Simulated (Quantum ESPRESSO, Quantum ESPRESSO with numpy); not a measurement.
# MgH2 (invented, CdI2 type): deformation potentials from strained cells, part 3 of 3

What does a small strain do to the gap and valleys of MgH2 (invented, CdI2 type)? The cell was relaxed beforehand at this level; its volume lies 23.4 % under that of the starting entry.

Quantum ESPRESSO 7.5; DFT LDA, scalar-relativistic, plane waves, GBRV ultrasoft pseudopotentials.

So far. Step 2 (Ground state): At this level the gap is 3.65 eV on the k-mesh of the self-consistent run, which can miss the band edges. Step 3 (Effective masses): The refined gap is 3.488 eV, 165 meV under the value on the ground-state mesh, which misses an extremum.

### 15. Strained cell: along z, -1 %

File bands.in:

```
&CONTROL
  verbosity = 'high'
  calculation   = 'bands'
  prefix        = 'x'
  outdir        = './tmp'
  pseudo_dir    = './pseudo'
/
&SYSTEM
  nbnd = 12
  ibrav       = 0
  nat         = 3
  ntyp        = 2
  ecutwfc     = 45.0
  ecutrho     = 270.0
  occupations = 'fixed'
/
&ELECTRONS
  diago_full_acc = .true.
  diago_thr_init = 1.0d-9
  conv_thr         = 1.0d-10
  mixing_beta      = 0.7
  electron_maxstep = 100
/
ATOMIC_SPECIES
 Mg     24.3050  Mg.upf
 H       1.0080  H.upf
CELL_PARAMETERS angstrom
     2.967122932    0.000000000    0.000000000
    -1.483561466    2.569603835    0.000000000
     0.000000000    0.000000000    4.141724442
ATOMIC_POSITIONS crystal
 Mg     0.000000000   0.000000000   0.000000000
 H      0.333333333   0.666666667   0.225628130
 H      0.666666667   0.333333333   0.774371870
K_POINTS crystal
 10
  -0.446057312  0.446057312  0.386753058 1
   0.000000000 -0.446057312  0.386753058 1
  -0.446057312  0.000000000 -0.386753058 1
   0.333333333  0.333333333  0.000000000 1
  -0.369112946  0.184922843  0.000012664 1
  -0.184190103 -0.184922843  0.000012664 1
  -0.369112946  0.184190103 -0.000012664 1
  -0.184190103  0.369112946 -0.000012664 1
  -0.184922843 -0.184190103 -0.000012664 1
   0.184922843 -0.369112946 -0.000012664 1
```

Command:

```
> OMP_NUM_THREADS=1 mpirun -n 4 pw.x -nk 4 -in bands.in > bands.out
```

What it wrote:

```text
[banner, memory and clock lines left out]
Program PWSCF v.7.5

     Atomic positions and unit cell read from directory:
     ./tmp/x.save/

     Message from routine setup:
     using ibrav=0 with symmetry is DISCOURAGED, use correct ibrav instead

     G-vector sticks info

     bravais-lattice index     =            0
     lattice parameter (alat)  =       5.6070  a.u.
     unit-cell volume          =     213.0981 (a.u.)^3
     number of atoms/cell      =            3
     number of atomic types    =            2
     number of electrons       =        12.00
[...]
13.0583  13.3111  14.8925  16.4527

          k =-0.4461-0.2575-0.2771 (  1080 PWs)   bands (ev):

   -71.6368 -39.1046 -39.0904 -39.0597  -1.1539   0.4004   4.9154   6.6826
    13.0583  13.3111  14.8925  16.4527

          k = 0.3333 0.5774 0.0000 (  1104 PWs)   bands (ev):

   -71.6358 -39.0886 -39.0880 -39.0880  -0.0818  -0.0818   5.4908   9.1231
     9.1231  12.0332  13.7199  13.7199

     [... levels at further points cut ...]
          k = 0.1849-0.3194-0.0000 (  1080 PWs)   bands (ev):

   -71.6383 -39.0921 -39.0853 -39.0603  -3.3207   1.4799   7.9987   8.0119
     9.7206  13.2532  15.2407  18.2085

     XML data file, pseudopotentials, collected wavefunctions
```

The job ended after 1.1 s (4 MPI ranks of Arm Neoverse V1, shared host; peak memory 0.15 GiB; 4.1 s of CPU time).

From the highest filled level of the list; bands 1 to 6 are filled. Levels at the listed points:

```tsv
k1	k2	k3	band 4 (eV)	band 5 (eV)	band 6 (eV)	band 7 (eV)	band 8 (eV)	band 9 (eV)
-0.4461	0.4461	0.3868	-40.54	-2.634	-1.079	3.436	5.203	11.58
0	-0.4461	0.3868	-40.54	-2.634	-1.079	3.436	5.203	11.58
-0.4461	0	-0.3868	-40.54	-2.634	-1.079	3.436	5.203	11.58
0.3333	0.3333	0	-40.57	-1.562	-1.562	4.011	7.643	7.643
-0.3691	0.1849	0	-40.54	-4.801	0	6.519	6.532	8.241
-0.1842	-0.1849	0	-40.54	-4.801	0	6.519	6.532	8.241
-0.3691	0.1842	0	-40.54	-4.801	0	6.519	6.532	8.241
-0.1842	0.3691	0	-40.54	-4.801	0	6.519	6.532	8.241
-0.1849	-0.1842	0	-40.54	-4.801	0	6.519	6.532	8.241
0.1849	-0.3691	0	-40.54	-4.801	0	6.519	6.532	8.241
```

### 16. Deformation potentials

Levels of different cells share no zero. Differences between bands need none; single edges are taken against the potential at the nuclei and a deep semicore band.

This step: DFT LDA, scalar-relativistic, plane waves, GBRV ultrasoft pseudopotentials (Quantum ESPRESSO with numpy post-processing).

This step gave:

* modulus for uniform scaling (Voigt): 36.1 GPa
* conduction volume potential: 1.341 eV, from the deepest semicore band
* valence volume potential: 1.506 eV, from the deepest semicore band
* longitudinal constants: 121.6, 121.6, 17.2 GPa, along x, y and z of the run's Cartesian frame, ions relaxed
* effective acoustic potentials: 2.99, 3.74 eV, electrons and holes, as the scattering model takes them: the volume part, with a shear part where a uniaxial potential or b and d were obtained; below cubic symmetry the r.m.s. over the strain directions that were run, each counted once
* bulk modulus: 14.5 GPa
* volume deformation potential of the gap: -0.165 eV, dE_gap/dlnV
* pressure coefficient of the gap: -261.2 meV/GPa

Central differences at +-0.01; hydro per unit volume strain; mean over a degenerate set; potential at the nuclei: smooth potential under a Gaussian of 0.2 Å, mean over atoms; neither reference gives absolute potentials. Deformation, by row:

```tsv
strain	band	point	kx (Å⁻¹)	ky (Å⁻¹)	kz (Å⁻¹)	dE/d(strain), from the electrostatic potential at the nuclei (eV)	the same from the deepest semicore band (eV)	lowest branch less the mean (eV)	highest branch less the mean (eV)
hydro	conduction	(0,0.45,-0.39)	-0.945	0.545	0.581	0.086	1.341	-	-
hydro	conduction	K	0.706	-1.223	0	-2.589	-1.334	-	-
hydro	valence	Γ-K 0.55	-0.782	0.001	0	0.251	1.506	-	-
xx	conduction	(0,0.45,-0.39)	-0.945	0.545	0.581	-3.303	-1.464	-	-
xx	conduction	(0,0.45,-0.39)	0	-1.091	0.581	4.483	6.322	-	-
xx	conduction	K	0.706	-1.223	0	-5.953	-4.114	-	-
xx	valence	Γ-K 0.55	-0.782	0.001	0	1.041	2.88	-	-
xx	valence	Γ-K 0.55	-0.39	-0.677	0	2.678	4.517	-	-
xx	valence	Γ-K 0.55	-0.392	-0.676	0	2.666	4.505	-	-
zz	conduction	(0,0.45,-0.39)	-0.945	0.545	0.581	1.675	1.762	-	-
zz	conduction	K	0.706	-1.223	0	4.141	4.228	-	-
zz	valence	Γ-K 0.55	-0.782	0.001	0	-3.497	-3.41	-	-
```

One per cent more volume, by uniform scaling, moves the gap of 3.49 eV by -2 meV.

### 17. Results

| Item | Value |
| --- | --- |
| modulus for uniform scaling (Voigt) | 36.1 GPa |
| conduction volume potential | 1.341 eV, from the deepest semicore band |
| valence volume potential | 1.506 eV, from the deepest semicore band |
| longitudinal constants | 121.6, 121.6, 17.2 GPa, along x, y and z of the run's Cartesian frame, ions relaxed |
| effective acoustic potentials | 2.99, 3.74 eV, electrons and holes, as the scattering model takes them: the volume part, with a shear part where a uniaxial potential or b and d were obtained; below cubic symmetry the r.m.s. over the strain directions that were run, each counted once |
| bulk modulus | 14.5 GPa |
| volume deformation potential of the gap | -0.165 eV, dE_gap/dlnV |
| pressure coefficient of the gap | -261.2 meV/GPa |

What this shows: The gap changes by -0.17 eV per unit of uniform volume strain, and by -261 meV per GPa of hydrostatic pressure. The gap hardly moves with uniform scaling of the cell. Pressure strains the axes unevenly, the soft one most, so the pressure coefficient follows from the strain along each axis and is not the volume potential over the bulk modulus. Differences between bands need no reference. Shifts of a single edge depend on the reference, and neither one used here is absolute. The structure was built on a prototype and is not known to exist; its stability against other structures was not tested. Below cubic symmetry pressure strains the axes unequally, so the pressure coefficient is built from the potentials along the axes and differs from −a/B.

[Launcher and loader lines and one remark on files are left out of these logs.]

[Logs are printed without paths, hosts, clocks, repeated set-up lines and the standing remarks that a program may print on its own settings, such as how far it seeks lower states.]

[Hosts, paths, dates, database ids (printed as entryN), source tags and the programs' standing remarks are cut or masked in the printed files.]
